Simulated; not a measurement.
# B on Ru(0001): change of the work function, part 3 of 4

Wanted: Δφ(θ) for B/Ru(0001), starting from the fcc site.

Plane-wave DFT, PBE, built-in PAW.

So far, work function, upper face (eV): step 2 (the clean slab) 5.05; step 3 (37 atoms, coverage 0.111 ML, cell 3x3) 5.18.

### Step 4. Adsorbate added, k-mesh 6×6×1, coverage 0.25 ML

System of this step: B/Ru(0001). The cell holds 17 atoms: 16 Ru and 1 B. Cell: a = 5.400 Å, b = 5.400 Å, c = 26.165 Å, α = 90.0°, β = 90.0°, γ = 60.0°. Vacuum lies along c.

Another coverage, to see how the dipoles act on each other as their distance changes.

input.yaml reads:

```yaml
crystal:
  lattice:
    - [5.4, 0.0, 0.0]
    - [2.7, 4.6765371804, 0.0]
    - [0.0, 0.0, 26.1651685154]
  atoms:
    - { symbol: Ru, position: [0.3333333333, 0.3333333333, 0.3439687382] }
    - { symbol: Ru, position: [0.0, 0.0, 0.4256957105] }
    - { symbol: Ru, position: [0.3333333333, 0.3333333333, 0.5081636965] }
    - { symbol: Ru, position: [0.0, 0.0, 0.5878543165] }
    - { symbol: Ru, position: [0.3333333333, 0.8333333333, 0.3439687382] }
    - { symbol: Ru, position: [0.0, 0.5, 0.4256957105] }
    - { symbol: Ru, position: [0.3333333333, 0.8333333333, 0.5081636965] }
    - { symbol: Ru, position: [0.0, 0.5, 0.5878543165] }
    - { symbol: Ru, position: [0.8333333333, 0.3333333333, 0.3439687382] }
    - { symbol: Ru, position: [0.5, 0.0, 0.4256957105] }
    - { symbol: Ru, position: [0.8333333333, 0.3333333333, 0.5081636965] }
    - { symbol: Ru, position: [0.5, 0.0, 0.5878543165] }
    - { symbol: Ru, position: [0.8333333333, 0.8333333333, 0.3439687382] }
    - { symbol: Ru, position: [0.5, 0.5, 0.4256957105] }
    - { symbol: Ru, position: [0.8333333333, 0.8333333333, 0.5081636965] }
    - { symbol: Ru, position: [0.5, 0.5, 0.5878543165] }
    - { symbol: B, position: [0.1666666667, 0.1666666667, 0.6560312618] }
kpoints:
  mp_grid: { grid: [6, 6, 1] }
hamiltonian:
  xc: pbe
scf:
  occupations: { method: fermi_dirac, width: 0.1 }
  convergence: { dr2_threshold: 1.0e-08 }
efield:
  axis: 3
  dipole_correction: true
  ramp_position: 0.97
  ramp_width: 0.06
relax:
  f_tol: 0.02
  max_steps: 60
  constraints: [{ sites: [0, 1, 4, 5, 8, 9, 12, 13] }]
output:
  dos: { projected: true, e_range: [-8, 4] }
  write_potential: true
  write_density: true
  volumetric_format: npy
  elf: true
```

Command:

```sh
$ dft run input.yaml --threads 4 --pin off --max-ram 16384MiB --backend cpu --events-out ev --progress --plain --runs-dir out
```

Numbers of over 12 decimals in the logs are rounded to 6 here.

The program printed:

```text
[...]
Crystal: 17 atoms, lattice volume = 660.757 Å³
Basis set: ecut = 420 eV, 12849 PW (Γ), exchange–correlation on 80×80×360 points (8 copies of the dense FFT grid, shifted against one another)
Bands: 156, of which v1, the nominal top of the filled ones, is band 130 counted from 1 (129 counted from 0)
Symmetry: 6 space group operations
[...]
k-points: 7 of 36 (time reversal used)
[...]
SCF iter   1: F=—  HF=-94205.252491 eV  |F-HF|=—  |Δ(HF+E_count)|=         —  Δρ=1.04e-2  dr2=4.87e0  ethr=1.77e-3  p=-0.042 e·Å  D=-1.14e-2 V/Å  ΔV_dip=0.30 eV  dr2_dipole=7.17e-1  V_vac-E_F(+/−)=5.08/4.78 eV  ⟨swp⟩=8.1  Hψ=4554  notcnv=0
[...]
SCF iter  10: F=-94205.165208 eV  HF=-94205.165208 eV  |F-HF|=5.92e-8  |Δ(HF+E_count)|=   1.02e-7  Δρ=7.38e-7  dr2=4.24e-9  ethr=3.86e-12  p=-0.045 e·Å  D=-1.23e-2 V/Å  ΔV_dip=0.32 eV  dr2_dipole=2.85e-12  V_vac-E_F(+/−)=5.38/5.05 eV  ⟨swp⟩=10.3  Hψ=7836  notcnv=0
SCF 1 converged in 10 iterations: F = -94205.165208 eV  dr2 = 4.24e-9
[...]
relax step   1: F+E_penalty+E_count = -94205.16520825 eV  Δ(F+E_penalty+E_count) = +0.000e0 eV  max|allowed force component| = 3.608e0 eV/Å  Δτ_max = 0.0000 Å  (10 SCF iters, accepted)
[...]
SCF iter  10: F=-94206.000375 eV  HF=-94206.000374 eV  |F-HF|=1.21e-7  |Δ(HF+E_count)|=   2.92e-7  Δρ=6.65e-7  dr2=2.47e-9  ethr=3.86e-12  p=-0.041 e·Å  D=-1.12e-2 V/Å  ΔV_dip=0.29 eV  dr2_dipole=9.05e-11  V_vac-E_F(+/−)=5.35/5.06 eV  ⟨swp⟩=11.6  Hψ=8023  notcnv=0
SCF 2 converged in 10 iterations: F = -94206.000375 eV  dr2 = 2.47e-9
relax step   2: F+E_penalty+E_count = -94206.00037454 eV  Δ(F+E_penalty+E_count) = -8.352e-1 eV  max|allowed force component| = 2.610e0 eV/Å  Δτ_max = 0.1949 Å  (10 SCF iters, accepted)
[...]
SCF iter  10: F=-94206.366076 eV  HF=-94206.366076 eV  |F-HF|=9.12e-8  |Δ(HF+E_count)|=   3.35e-7  Δρ=6.42e-7  dr2=2.54e-9  ethr=3.86e-12  p=-0.038 e·Å  D=-1.04e-2 V/Å  ΔV_dip=0.27 eV  dr2_dipole=7.64e-11  V_vac-E_F(+/−)=5.33/5.06 eV  ⟨swp⟩=12.9  Hψ=8222  notcnv=0
SCF 3 converged in 10 iterations: F = -94206.366076 eV  dr2 = 2.54e-9
relax step   3: F+E_penalty+E_count = -94206.36607568 eV  Δ(F+E_penalty+E_count) = -3.657e-1 eV  max|allowed force component| = 4.751e-1 eV/Å  Δτ_max = 0.1949 Å  (10 SCF iters, accepted)
[...]
relax step   4: F+E_penalty+E_count = -94206.41309476 eV  Δ(F+E_penalty+E_count) = -4.702e-2 eV  max|allowed force component| = 1.515e-1 eV/Å  Δτ_max = 0.1382 Å  (10 SCF iters, accepted)
[...]
relax step   5: F+E_penalty+E_count = -94206.42504908 eV  Δ(F+E_penalty+E_count) = -1.195e-2 eV  max|allowed force component| = 2.997e-2 eV/Å  Δτ_max = 0.0347 Å  (9 SCF iters, accepted)
SCF iter   1: F=—  HF=-94206.424532 eV  |F-HF|=—  |Δ(HF+E_count)|=         —  Δρ=1.48e-4  dr2=1.69e-4  ethr=2.29e-6  p=-0.034 e·Å  D=-9.25e-3 V/Å  ΔV_dip=0.24 eV  dr2_dipole=6.30e-8  V_vac-E_F(+/−)=5.31/5.07 eV  ⟨swp⟩=2.0  Hψ=1767  notcnv=0
[...]
SCF iter   6: F=-94206.425143 eV  HF=-94206.425143 eV  |F-HF|=3.01e-8  |Δ(HF+E_count)|=   1.46e-7  Δρ=6.69e-7  dr2=4.43e-9  ethr=3.86e-12  p=-0.034 e·Å  D=-9.19e-3 V/Å  ΔV_dip=0.24 eV  dr2_dipole=1.67e-10  V_vac-E_F(+/−)=5.31/5.07 eV  ⟨swp⟩=11.7  Hψ=8303  notcnv=0
SCF 6 converged in 6 iterations: F = -94206.425143 eV  dr2 = 4.43e-9
relax step   6: F+E_penalty+E_count = -94206.42514291 eV  Δ(F+E_penalty+E_count) = -9.383e-5 eV  max|allowed force component| = 1.364e-2 eV/Å  Δτ_max = 0.0029 Å  (6 SCF iters, accepted)
[...]
SCF converged after 6 iterations
Free energy (F): -94206.425143 eV
[...]
Internal energy: -94205.838132 eV  (E = F + TS)
E sigma→0 (E₀):  -94206.131638 eV
Entropy (-TS):   -0.587010 eV (-34.530 meV/atom)
Fermi energy:    4.454241 eV
Dipole field:    D = -0.009183 V/Å  (p = -0.033533 e·Å, saw-weighted, corrected)
Work function:   Φ+ = 5.3068 eV   Φ− = 5.0665 eV
[...]
--- Forces (eV/Å), atoms counted from 1 ---
  atom   1  Ru     0.02444818     0.01411516     0.53554158
  atom   2  Ru     0.13115867     0.07572449    -0.52879602
  atom   3  Ru     0.00189334     0.00109312     0.00011326
  atom   4  Ru    -0.00030608    -0.00017672     0.00050189
  atom   5  Ru     0.00000000    -0.02823033     0.53554158
  atom   6  Ru    -0.00000000    -0.15144899    -0.52879602
  atom   7  Ru     0.00000000    -0.00218624     0.00011326
  atom   8  Ru    -0.00000000     0.00035344     0.00050189
  atom   9  Ru    -0.02444818     0.01411516     0.53554158
  atom  10  Ru    -0.13115867     0.07572449    -0.52879602
  atom  11  Ru    -0.00189334     0.00109312     0.00011326
  atom  12  Ru     0.00030608    -0.00017672     0.00050189
  atom  13  Ru     0.00000000     0.00000000     0.34097993
  atom  14  Ru    -0.00000000    -0.00000000    -0.36597885
  atom  15  Ru    -0.00000000    -0.00000000     0.01363918
  atom  16  Ru     0.00000000    -0.00000000    -0.00463084
  atom  17  B      0.00000000     0.00000000    -0.00610181
  max |Σ_I F_I| component: 1.02e-5 eV/Å
--- Band table (eV; the first three rows and the last of 7) ---
  k-point 0: bands = [... 126 lower, 5.1568, 5.1568, 5.1661, 5.4214, 5.4214, 5.4416, 5.5619, 5.5619, ... 22 higher]
  k-point 1: bands = [... 126 lower, 4.6596, 4.8217, 4.9492, 5.0637, 5.1281, 5.2441, 5.3421, 5.4439, ... 22 higher]
  k-point 2: bands = [... 126 lower, 3.9907, 4.1073, 4.3595, 4.4936, 4.6265, 4.7488, 4.7513, 4.8135, ... 22 higher]
  k-point 6: bands = [... 126 lower, 3.9675, 4.0033, 4.0829, 4.1851, 4.4878, 4.5350, 4.6682, 4.8182, ... 22 higher]
--- Relaxed structure (6 steps of the walk, 6 accepted, 0 SCFs on fresh bases) ---
  F+E_penalty+E_count = -94206.42514291 eV   max|allowed force component| = 1.364e-2 eV/Å
  atoms:
    - { symbol: Ru, position: [0.333333, 0.333333, 0.3439687382] }
    - { symbol: Ru, position: [2.66671216701714e-17, 2.6667121670171404e-17, 0.425696] }
    - { symbol: Ru, position: [0.332997, 0.332997, 0.508274] }
    - { symbol: Ru, position: [-0.00523722, -0.00523722, 0.590011] }
    - { symbol: Ru, position: [0.333333, 0.833333, 0.3439687382] }
    - { symbol: Ru, position: [5.551115123125783e-17, 0.5, 0.425696] }
    - { symbol: Ru, position: [0.332997, 0.834005, 0.508274] }
    - { symbol: Ru, position: [-0.00523722, 0.510474, 0.590011] }
    - { symbol: Ru, position: [0.833333, 0.333333, 0.3439687382] }
    - { symbol: Ru, position: [0.5, 2.6667121670171404e-17, 0.425696] }
    - { symbol: Ru, position: [0.834005, 0.332997, 0.508274] }
    - { symbol: Ru, position: [0.510474, -0.00523722, 0.590011] }
    - { symbol: Ru, position: [0.833333, 0.833333, 0.3439687382] }
    - { symbol: Ru, position: [0.5, 0.5, 0.425696] }
    - { symbol: Ru, position: [0.833333, 0.833333, 0.504935] }
    - { symbol: Ru, position: [0.5, 0.5, 0.587821] }
    - { symbol: B, position: [0.166667, 0.166667, 0.637287] }
```

The job ended after 2.5 min (4 threads of Arm Neoverse V1, shared host; peak memory 2.5 GiB).

Relaxation path:

```
step  energy less that of the first step (eV)  largest force component (eV/Å)
   1                                   0.0000                          3.6082
   2                                  -0.8352                          2.6102
   3                                  -1.2009                          0.4751
   4                                  -1.2479                          0.1515
   5                                  -1.2598                          0.0300
   6                                  -1.2599                          0.0136
```

The run keeps the 6 symmetry operations that it works with, so distortions that break them were not tested.

The atoms that moved most (Å):

```
atom      dx      dy      dz  length
 B17   0.000   0.000  -0.490   0.490
Ru15   0.000   0.000  -0.084   0.084
 Ru8   0.000   0.049   0.056   0.075
 Ru4  -0.042  -0.024   0.056   0.075
Ru12   0.042  -0.024   0.056   0.075
```

The relaxed structure:

```cif
data_structure
_symmetry_space_group_name_H-M 'P 1'
_symmetry_Int_Tables_number 1
_cell_length_a 5.4000
_cell_length_b 5.4000
_cell_length_c 26.1652
_cell_angle_alpha 90.000
_cell_angle_beta 90.000
_cell_angle_gamma 60.000
_cell_volume 660.76
loop_
_atom_site_label
_atom_site_type_symbol
_atom_site_fract_x
_atom_site_fract_y
_atom_site_fract_z
_atom_site_occupancy
Ru1 Ru 0.33333 0.33333 0.34397 1
Ru2 Ru 0.00000 0.00000 0.42570 1
Ru3 Ru 0.33300 0.33300 0.50827 1
Ru4 Ru 0.99476 0.99476 0.59001 1
Ru5 Ru 0.33333 0.83333 0.34397 1
Ru6 Ru 0.00000 0.50000 0.42570 1
Ru7 Ru 0.33300 0.83401 0.50827 1
Ru8 Ru 0.99476 0.51047 0.59001 1
Ru9 Ru 0.83333 0.33333 0.34397 1
Ru10 Ru 0.50000 0.00000 0.42570 1
Ru11 Ru 0.83401 0.33300 0.50827 1
Ru12 Ru 0.51047 0.99476 0.59001 1
Ru13 Ru 0.83333 0.83333 0.34397 1
Ru14 Ru 0.50000 0.50000 0.42570 1
Ru15 Ru 0.83333 0.83333 0.50494 1
Ru16 Ru 0.50000 0.50000 0.58782 1
B17 B 0.16667 0.16667 0.63729 1
```

This step gave:

* energy at zero smearing: -94206.1316 eV
* work function, upper face: 5.307 eV
* work function, lower face: 5.067 eV
* dipole along the normal: -0.03353 e·Å
* step between the vacuum levels: 0.2403 eV

The density of states has structure finer than the step of the table below, so its rows give means over 0.5 eV, whole bins alone (the curve runs from -8 to 1.98 eV). Peaks (eV: height): -5.38: 54.2, -5.29: 46.5, -3.67: 42.3, -2.17: 54.8, -1.74: 51.3, -1.44: 42.7, -0.69: 45.4.

Table of density of states by energy, zero at the Fermi level; means over each step:

```
energy (eV)  density of states (states/eV a cell)
       -7.5                                  2.63
       -7.0                                  1.03
       -6.5                                  1.26
       -6.0                                  9.05
       -5.5                                  22.3
       -5.0                                  17.9
       -4.5                                  20.9
       -4.0                                  21.5
       -3.5                                  17.9
       -3.0                                  21.9
       -2.5                                  23.5
       -2.0                                  30.8
       -1.5                                  27.4
       -1.0                                  15.5
       -0.5                                  21.3
        0.0                                  17.8
        0.5                                  20.6
        1.0                                  25.1
        1.5                                  21.4
```

Projected DOS per atom over height of the atomic layer and energy from the Fermi level. Layers: Ru4 Ru4 Ru4 Ru4 B from below.

Ten even steps from '0' (0.00 states/eV) to '9' (2.41 states/eV), each cell a mean:
```
33322
57742
76651
54451
53351
63352
43331
75561
95561
76672
66772
34452
43442
56661
55451
36540
27720
04410
00000
00000
00014
00002
```
Columns: height of the atomic layer (Å) from 9 to 16.7 (not evenly spaced); rows upwards: energy from the Fermi level (eV) from -7.96 to 1.95.

Electrostatic potential energy in the ca plane at fractional y = 0.000, with atoms of Ru within 0.2 Å of it. With pseudopotentials it is smooth inside the atoms' cores, unlike the true potential.

Ten even steps from '0' (-83 eV) to '9' (10 eV), each cell a mean:
```
99999972003799999961003899999999999999999999
99888986446898889985347999999999999999999999
98668998889987678998889999999999999999999999
98667999999987668999899999999999999999999999
98778998668998788987668999999999999999999999
99999984114899899973015899999999999999999999
99999971002799999961003899999999999999999999
99999972003799999972004899999999999999999999
99888986446898889986457899999999999999999999
98668998889998668999888899999999999999999999
98667999999997668999999889999999999999999999
98778998668998778998778999999999999999999999
99999984114899999974126899999999999999999999
99999961001799999961003899999999999999999999
```
Columns run along c (16.0 Å, from fractional 0.31 to 0.92 of the cell; values clipped at the 3rd and 97th percentile), rows up along a (5.4 Å). Atoms in or near the plane, at fractional coordinates: Ru at (0.43, 0.00), Ru at (0.59, 0.99), Ru at (0.43, 0.50), Ru at (0.59, 0.51).

Valence density in the ca plane at fractional y = 0.000, with atoms of Ru within 0.2 Å of it. It is the smooth field of the valence electrons, not physical close to the nuclei.

Ten steps, logarithmic in the rise over the least value, from '0' (0.00 × 1e0 e/Å³) to '9' (9.66 × 1e0 e/Å³), each cell a mean:
```
22333358998433333368997421000000000000000000
23443346775333443346875310000000000000000000
24554333443335654334443210000000000000000000
24665333333335654333333210000000000000000000
23554334664334543335664210000000000000000000
23333347887433333358997310000000000000000000
12333358998533333369998421000000000000000000
22333358998433333358997421000000000000000000
23443346776333443346775432100000000000000000
24554333443334554333444332100000000000000000
24665333333335664323333332100000000000000000
23554334554334554334554332100000000000000000
23333347887433333357886421100000000000000000
12333358998533333369998421000000000000000000
```
Columns run along c (16.0 Å, from fractional 0.31 to 0.92 of the cell), rows up along a (5.4 Å). Atoms in or near the plane, at fractional coordinates: Ru at (0.43, 0.00), Ru at (0.59, 0.99), Ru at (0.43, 0.50), Ru at (0.59, 0.51).

ELF in the ca plane at fractional y = 0.000, with atoms of Ru within 0.2 Å of it. It is the smooth field of the valence electrons, not physical close to the nuclei.

Ten even steps from '0' (0.00) to '9' (0.78), each cell a mean:
```
44333347777333333358677322210000000000000000
33333335774333333335775211100000000000000000
23553333333334542333343321100000000000000000
24553333333324552233343332100000000000000000
23443333543333432334553221100000000000000000
33333336876333333347786211110000000000000000
44433348558433334357467323321000000000000000
44333347777333333347777456642100000000000000
33333335764333333335664689864100000000000000
23553333333333553333335899974200000000000000
24553333333323553233346899975210000000000000
23443333443333443333444799974200000000000000
33333336886333333347875578753100000000000000
44434348558434334357467434431000000000000000
```
Columns run along c (16.0 Å, from fractional 0.31 to 0.92 of the cell), rows up along a (5.4 Å). Atoms in or near the plane, at fractional coordinates: Ru at (0.43, 0.00), Ru at (0.59, 0.99), Ru at (0.43, 0.50), Ru at (0.59, 0.51).

The relaxation took 6 steps and lowered the energy by 1.3 eV; the largest force on the free atoms ends at 0.014 eV/Å.

By hand: a sheet of dipoles makes a step −p/(ε₀A) in the electron's potential. With e/ε₀ = 180.95 V·Å, p = -0.03353 e·Å and A = 25.25 Å², that is −180.95 × (-0.03353) / 25.25 = +0.240 eV, and the two vacuum levels of the run differ by +0.240 eV.

The covered face has 5.31 eV, +0.26 eV against the clean one; the bare back face has moved by -0.01 eV, a measure of how thin the slab is.

### Step 5. Adsorbate added, k-mesh 6×6×1, coverage 0.5 ML

System of this step: B/Ru(0001). The cell holds 18 atoms: 16 Ru and 2 B. Cell: a = 5.400 Å, b = 5.400 Å, c = 26.165 Å, α = 90.0°, β = 90.0°, γ = 60.0°. Vacuum lies along c.

Another coverage, to see how the dipoles act on each other as their distance changes.

input.yaml, as its differences from that of step 4:

```diff
@@ -23,2 +23,3 @@
     - { symbol: B, position: [0.1666666667, 0.1666666667, 0.6560312618] }
+    - { symbol: B, position: [0.6666666667, 0.1666666667, 0.6560312618] }
 kpoints:
```

The program printed:

```text
[...]
Crystal: 18 atoms, lattice volume = 660.757 Å³
Basis set: ecut = 420 eV, 12849 PW (Γ), exchange–correlation on 80×80×360 points (8 copies of the dense FFT grid, shifted against one another)
Bands: 158, of which v1, the nominal top of the filled ones, is band 131 counted from 1 (130 counted from 0)
Symmetry: 4 space group operations
[...]
- { symbol: Ru, position: [0.833333, 0.8333333333, 0.343969] }
    - { symbol: Ru, position: [0.500000, 0.5, 0.4256957105] }
    - { symbol: Ru, position: [0.833368, 0.833264, 0.505461] }
    - { symbol: Ru, position: [0.499441, 0.501118, 0.590782] }
    - { symbol: B, position: [0.163392, 0.173216, 0.640027] }
    - { symbol: B, position: [0.663392, 0.173216, 0.640027] }
[key lines of the parts left out:]
SCF converged after 7 iterations
Free energy (F): -94361.561500 eV
Fermi energy:    4.679212 eV
Dipole field:    D = -0.002173 V/Å  (p = -0.007936 e·Å, saw-weighted, corrected)
Work function:   Φ+ = 5.1039 eV   Φ− = 5.0470 eV
```

Elapsed: 4.9 min, on 4 threads; peak memory 2.9 GiB.

Step by step:

```
step  energy less that of the first step (eV)  largest force component (eV/Å)
   1                                   0.0000                          2.8053
   2                                  -1.5131                          1.9989
   3                                  -1.9742                          0.7043
   4                                  -2.0132                          0.2071
   5                                  -2.0330                          0.0370
   6                                  -2.0333                          0.0150
```

Forces are held to the 4 operations that the run works with; a distortion that breaks them can't arise in this run.

The atoms that moved most (Å):

```
atom     dx      dy      dz  length
 B18  0.000   0.031  -0.419   0.420
 B17  0.000   0.031  -0.419   0.420
 Ru4  0.000  -0.069   0.102   0.123
Ru12  0.000  -0.069   0.102   0.123
Ru16  0.000   0.005   0.077   0.077
 Ru8  0.000   0.005   0.077   0.077
 Ru7  0.000   0.000  -0.071   0.071
Ru15  0.000   0.000  -0.071   0.071
```

Final coordinates:

```cif
data_structure
_symmetry_space_group_name_H-M 'P 1'
_symmetry_Int_Tables_number 1
_cell_length_a 5.4000
_cell_length_b 5.4000
_cell_length_c 26.1652
_cell_angle_alpha 90.000
_cell_angle_beta 90.000
_cell_angle_gamma 60.000
_cell_volume 660.76
loop_
_atom_site_label
_atom_site_type_symbol
_atom_site_fract_x
_atom_site_fract_y
_atom_site_fract_z
_atom_site_occupancy
Ru1 Ru 0.33333 0.33333 0.34397 1
Ru2 Ru 0.00000 0.00000 0.42570 1
Ru3 Ru 0.33225 0.33550 0.50844 1
Ru4 Ru 0.00740 0.98520 0.59175 1
Ru5 Ru 0.33333 0.83333 0.34397 1
Ru6 Ru 0.00000 0.50000 0.42570 1
Ru7 Ru 0.33337 0.83326 0.50546 1
Ru8 Ru 0.99944 0.50112 0.59078 1
Ru9 Ru 0.83333 0.33333 0.34397 1
Ru10 Ru 0.50000 0.00000 0.42570 1
Ru11 Ru 0.83225 0.33550 0.50844 1
Ru12 Ru 0.50740 0.98520 0.59175 1
Ru13 Ru 0.83333 0.83333 0.34397 1
Ru14 Ru 0.50000 0.50000 0.42570 1
Ru15 Ru 0.83337 0.83326 0.50546 1
Ru16 Ru 0.49944 0.50112 0.59078 1
B17 B 0.16339 0.17322 0.64003 1
B18 B 0.66339 0.17322 0.64003 1
```

The relaxation took 6 steps and lowered the energy by 2.0 eV; the largest force on the free atoms ends at 0.015 eV/Å.

The covered face has 5.10 eV, +0.06 eV against the clean one; the bare back face has moved by -0.03 eV, a measure of how thin the slab is.

[end of part 3 of 4]

[Logs are printed without paths, hosts, clocks, repeated set-up lines and the standing remarks that a program may print on its own settings, such as how far it seeks lower states.]

[Hosts, paths, dates, database ids (printed as entryN), source tags and the programs' standing remarks are cut or masked in the printed files.]

[Maps of the electrostatic potential energy from the program leave out the sawtooth potential of an applied field or a dipole correction, so their vacuum need not be flat; planar profiles and work functions include it.]

[The density of states shown here was stored with 400 of the rows of the run's finer table, so its peaks can read low, often by over a quarter, or be missed, and its means over a window can be off by a tenth or more.]
